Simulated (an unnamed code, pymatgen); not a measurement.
**Powder pattern of SiAgF6**

Space group P-1 (no. 2), a = 4.9825 Å, b = 5.2537 Å, c = 5.3327 Å, α = 116.79°, β = 90.01°, γ = 116.24°.

| site | atom | x | y | z |
| --- | --- | --- | --- | --- |
| 1a | Ag | 0 | 0 | 0 |
| 1f | Si | 1/2 | 0 | 1/2 |
| 2i | F | 0.3020 | 0.1483 | 0.7443 |
| 2i | F | 0.8185 | 0.3639 | 0.6864 |
| 2i | F | 0.5954 | 0.8607 | 0.7086 |

The structure is made up (other elements in a known structure type) and was relaxed with DFT (PBE) in that symmetry; it need not be stable.

Predict the lines for Cu Kα (mean) X-rays, λ = 1.54184 Å, 1° to 40° (lines of intensity 2 or more), with no thermal factor.

```
2θ (°)   d (Å)      I     hkl
19.254  4.6099   13.5     001
20.521  4.3281   10.9     100
20.597  4.3122   11.6  0 1 -1
21.296  4.1723   14.4  1 -1 0
21.818  4.0736  100.0     010
24.452  3.6404   72.1  1 0 -1
24.532  3.6286   71.4  1 -1 1
31.689  2.8236   22.2     101
32.665  2.7415   29.5  -1 1 1
33.330  2.6882    9.8  1 1 -1
33.704  2.6593   17.6  0 1 -2
34.383  2.6083   14.3  1 -2 1
36.021  2.4933   13.3     011
36.084  2.4892    6.0  2 -1 0
38.295  2.3504   12.6  0 2 -1
38.405  2.3439   27.4  1 -2 0
39.116  2.3029    7.8  1 -1 2
39.447  2.2843    4.8  1 0 -2
```

The strongest lines are 010 at 21.82°, 1 0 -1 at 24.45° and 1 -1 1 at 24.53°. Calculated with pymatgen: kinematic powder X-ray diffraction, neutral independent atoms without anomalous dispersion, Lorentz-polarisation factor of an unpolarised beam without monochromator.

Intensity goes as |F|² × multiplicity × Lorentz-polarisation factor, with F = Σ f exp(−B s²) × Σ exp 2πi(hx + ky + lz) over the elements, s = sin θ/λ (f in electrons):

| hkl | s (Å⁻¹) | Ag: f·T × phase sum | Si: f·T × phase sum | F: f·T × phase sum | abs F | m | LP | I |
| --- | --- | --- | --- | --- | --- | --- | --- | --- |
| 010 | 0.123 | 42.73 × (1.00) | 11.49 × (1.00) | 7.98 × (1.16) | 63.5 | 2 | 52.9 | 100.0 |
| 1 1 -1 | 0.186 | 39.02 × (1.00) | 9.96 × (1.00) | 6.94 × (-2.58) | 31.1 | 2 | 21.6 | 9.8 |
| 101 | 0.177 | 39.56 × (1.00) | 10.15 × (1.00) | 7.09 × (-0.75) | 44.4 | 2 | 24.0 | 22.2 |

For 010, |F| is 62 % of what all atoms in phase would give; for 1 1 -1 it is 34 %.

What the underlying runs cost (SiAgF6), all on 4 threads of AMD EPYC 9B45 (Zen 5), shared host:

| program | run | level | atoms | k-mesh | cutoff | wall time |
| --- | --- | --- | --- | --- | --- | --- |
| pymatgen | X-ray powder pattern | – | – | – | – | 0.94 s |
| unnamed code | cell relaxation | PBE | 8 | 6×7×6 | 420 eV | 54 s |

[Logs are printed without paths, hosts, clocks, repeated set-up lines and the standing remarks that a program may print on its own settings, such as how far it seeks lower states.]

[A formula made up here can match a known compound.]
